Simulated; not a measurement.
# SnS (rocksalt (001) film, 3 layers): band gap by G0W0 on PBEsol, part 2 of 2

Wanted: the fundamental gap of SnS (rocksalt (001) film, 3 layers) with a many-body correction, and what it costs.

PBEsol, then G0W0 on it, plane waves, PAW. Known limits of the many-body steps: not at the basis limit; coarse mesh for a sheet; no spin-orbit coupling.

So far. Step 2 (Bands along the symmetry lines): The gap is indirect, with the least direct gap 0.017 eV higher. Step 3 (G0W0 on the 4×4×1 mesh): The gap on the mesh goes from 0.28 eV to 0.26 eV, a correction of −0.03 eV. Between the two edge states, bare exchange in place of the xc potential would open the gap by 3.75 eV, and correlation takes back 3.78 eV.

## Step 3: G0W0 on the 4×4×1 mesh (continued)

Level of this step: G0W0 on PBEsol, plane waves, PAW; PAW set soft_1.

How the two edges are built up, in eV (the quasiparticle level is the starting level plus Σx plus Σc less Vxc):

| run | edge | start | Σx | Σc | Vxc | Z | QP |
| --- | --- | --- | --- | --- | --- | --- | --- |
| G0W0 | valence top | -4.10 | -14.81 | 0.48 | -14.58 | 0.65 | -3.84 |
| G0W0 | conduction bottom | -3.81 | -8.09 | -3.30 | -11.62 | 0.66 | -3.59 |

The mesh misses an edge: the PBEsol gap is 0.28 eV on it and 0.27 eV over path and its own mesh together. Taking the shift of −0.03 eV as rigid gives 0.25 eV for the zone.

## Step 4: Spin-orbit coupling

The many-body steps leave out spin-orbit coupling, so its effect is taken from a two-component run, with twice the bands.

This step: DFT, PBEsol with spin-orbit coupling, plane waves, PAW; PAW set soft_1.

Contents of input.yaml:

```yaml
crystal:
  lattice:
    - [4.1012193309, 0.0, 0.0]
    - [0.0, 4.1012193309, 0.0]
    - [0.0, 0.0, 34.2]
  atoms:
    - { symbol: Sn, position: [0.0, 0.0, 0.4192898877] }
    - { symbol: S, position: [0.5, 0.5, 0.4193366092] }
    - { symbol: Sn, position: [0.5, 0.5, 0.5] }
    - { symbol: S, position: [0.0, 0.0, 0.5] }
    - { symbol: Sn, position: [0.0, 0.0, 0.5807101123] }
    - { symbol: S, position: [0.5, 0.5, 0.5806633908] }
  periodic: [true, true, false]
kpoints:
  mp_grid: { grid: [6, 6, 1] }
  band_path:
    path:
      - [0.0, 0.0, 0.0]
      - [0.5, 0.0, 0.0]
      - [0.5, 0.5, 0.0]
      - [0.0, 0.5, 0.0]
      - [0.45, 0.0, 0.0]
    npoints: 1
hamiltonian:
  xc: pbesol
  pseudopotentials: { kind: paw_fr, paw: { folder: soft_1 }, xc_functional: pbe }
scf:
  occupations: { method: fermi_dirac, width: 0.02 }
  n_extra_bands: 12
magnetization:
  noncollinear: true
  spin_orbit: true
output:
  eigenvalues: true
```

Command:

```console
$ dft run input.yaml --threads 8 --pin off --max-ram 17510MiB --backend cpu --events-out ev --progress --plain --runs-dir out
```

Numbers of over 12 decimals in the logs are rounded to 6 here.

Log:

```text
[...]
non-collinear run that drives no moment, with spin-orbit: no starting moment large enough to seed its density (crystal.atoms[].spin), no starting occupations that ask for one, no magnetisation constraint and no magnetic field, so the semilocal B_xc is pinned to zero
Crystal: 6 atoms, lattice volume = 575.244 Å³
Basis set: ecut = 420 eV, 11283 PW (Γ)
Bands: 72, of which v1, the nominal top of the filled ones, is band 60 counted from 1 (59 counted from 0)
Symmetry: 16 space group operations + 16 with time reversal
[...]
k-points: 10 of 36
Projection manifold: j_resolved (fully-relativistic pseudo-atomic orbitals)
[...]
SCF iter   1: F=—  HF=-20513.602017 eV  |F-HF|=—  |Δ(HF+E_count)|=         —  Δρ=1.64e-2  dr2=3.83e0  dr2_m=0.00e0 (ungated)  ethr=3.10e-3  |M|=0.00e0 ∫|m|=0.00e0 μB  |m|>n=0.0e0 m-floor=0.0e0 τ_xc=0.0e0  β_m=0.30  ⟨swp⟩=14.7  Hψ=2633  notcnv=0  defer=2
[...]
spin=Noncollinear: Resta preconditioning applied to the charge; magnetization (m_x, m_y, m_z) channels mix plain (no charge-response kernel on spin).
SCF iter   2: F=—  HF=-20512.621372 eV  |F-HF|=—  |Δ(HF+E_count)|=   9.81e-1  Δρ=7.05e-3  dr2=5.27e-1  dr2_m=0.00e0 (ungated)  ethr=3.10e-3  |M|=0.00e0 ∫|m|=0.00e0 μB  |m|>n=0.0e0 m-floor=0.0e0 τ_xc=0.0e0  β_m=0.38  ⟨swp⟩=3.1  Hψ=594  notcnv=0  defer=56
[...]
SCF iter  10: F=-20512.512027 eV  HF=-20512.512027 eV  |F-HF|=3.04e-9  |Δ(HF+E_count)|=   1.70e-7  Δρ=1.55e-6  dr2=1.93e-8  dr2_m=0.00e0 (ungated)  ethr=1.67e-10  |M|=0.00e0 ∫|m|=0.00e0 μB  |m|>n=0.0e0 m-floor=0.0e0 τ_xc=0.0e0  ⟨swp⟩=18.8  Hψ=2093  notcnv=0
SCF 1 converged in 10 iterations: F = -20512.512027 eV  dr2 = 1.93e-8
[...]
SCF converged after 10 iterations
Magnetization: |M| = 0.0000 μB,  M = (+0.0000, +0.0000, +0.0000) μB
Absolute magnetization: 0.0000 μB (∫|m|)
  site 0: m = (+0.0000, +0.0000, +0.0000) μB, |m| = 0.0000 μB  (R = 1.14 Å)
  site 1: m = (+0.0000, +0.0000, +0.0000) μB, |m| = 0.0000 μB  (R = 1.14 Å)
  site 2: m = (+0.0000, +0.0000, +0.0000) μB, |m| = 0.0000 μB  (R = 1.14 Å)
  site 3: m = (+0.0000, +0.0000, +0.0000) μB, |m| = 0.0000 μB  (R = 1.14 Å)
  site 4: m = (+0.0000, +0.0000, +0.0000) μB, |m| = 0.0000 μB  (R = 1.14 Å)
  site 5: m = (+0.0000, +0.0000, +0.0000) μB, |m| = 0.0000 μB  (R = 1.14 Å)
Free energy (F): -20512.512027 eV
[...]
Internal energy: -20512.511726 eV  (E = F + TS)
E sigma→0 (E₀):  -20512.511877 eV
Entropy (-TS):   -0.000301 eV (-0.050 meV/atom)
Fermi energy:    -4.019849 eV
[...]
--- Band table (eV; the first three rows and the last of 10) ---
  k-point 0: bands = [... 56 lower, -6.2201, -6.2201, -5.9535, -5.9535, -2.2333, -2.2333, -2.1268, -2.1268, ... 8 higher]
  k-point 1: bands = [... 56 lower, -5.9140, -5.9140, -5.7212, -5.7212, -2.6019, -2.6019, -2.0597, -2.0597, ... 8 higher]
  k-point 2: bands = [... 56 lower, -5.2770, -5.2770, -4.6041, -4.6041, -3.5237, -3.5237, -2.6329, -2.6329, ... 8 higher]
  k-point 9: bands = [... 56 lower, -7.1397, -7.1397, -5.2015, -5.2015, -2.6824, -2.6824, -0.6567, -0.6567, ... 8 higher]
  ° read free of the cell's end (the report's vacuum.weakly_bound_levels)
```

Elapsed: 26 s, on 8 threads of Arm Neoverse V1, shared host; peak memory 4 GiB.

Numbers from this step:

* gap: 0.1744 eV
* valence top at: X
* conduction bottom at: X
* least direct gap: 0.1744 eV
* cell height: 34.2 Å
* thickness between outer atoms: 5.521 Å
* ionisation potential (top face): 4.107 eV
* electron affinity (top face): 3.933 eV

The gap stands −0.10 eV against PBEsol.

With spin-orbit coupling the PBEsol gap goes from 0.273 eV to 0.174 eV, a change of −0.098 eV, read at the same corners and edge points and on the mesh. Added to the G0W0 gap, 0.247 eV (0.257 eV on the mesh, less 0.010 eV for edges off it), it gives 0.149 eV.

## Step 5: What came out

| Item | Value |
| --- | --- |
| PBEsol gap | 0.27 eV, indirect (only 17 meV under the direct gap) |
| G0W0 gap on the mesh | 0.26 eV, from k = (0.000, -0.500, 0.000) to k = (0.000, -0.500, 0.000) |
| G0W0 gap over the zone (rigid shift) | 0.25 eV |
| with the spin-orbit change | 0.15 eV |
| GW settings | 4×4×1 mesh, 461 empty bands, screening to 50 eV, PAW set soft_1 files |
| known limits | not at the basis limit; coarse mesh for a sheet |

**Reading.** The correction moves the gap on the mesh from 0.28 eV to 0.26 eV (−0.03 eV): the valence edge shifts by +0.25 eV and the conduction edge by +0.23 eV on the run's own scale; in a sheet such absolute shifts are far from their band limit. Z is 0.65 and 0.66 at the edges. The GW step took 79 s, about 13 times the 6 s of the PBEsol step. The run is at finite bands, cutoff and mesh; with a second rung (223 bands and 28 eV gave 0.10 eV, 491 bands and 50 eV 0.26 eV), a line in one over the bands estimates the limit at 0.39 eV on this mesh. In a film the band edges may be surface states, so its gap need not approach the bulk's. At these cutoffs the gaps of films stand short of the band limit, often by tenths of an eV, while the trend with thickness is less touched. The mesh in the plane is coarse for a sheet; gap and any exciton binding can still move on denser ones.

[Paths, hosts, dates, memory and timing lines, banners, echoed tables and standing remarks are left out of the program output.]

[Logs are printed without paths, hosts, clocks, repeated set-up lines and the standing remarks that a program may print on its own settings, such as how far it seeks lower states.]

[Runs of the session that timed out or met a known fault of the program may be left out.]

[Cells called generated may have been cut or substituted from an entry of the Crystallography Open Database or the Materials Project.]

[Hosts, paths, dates, database ids (printed as entryN), source tags and the programs' standing remarks are cut or masked in the printed files.]
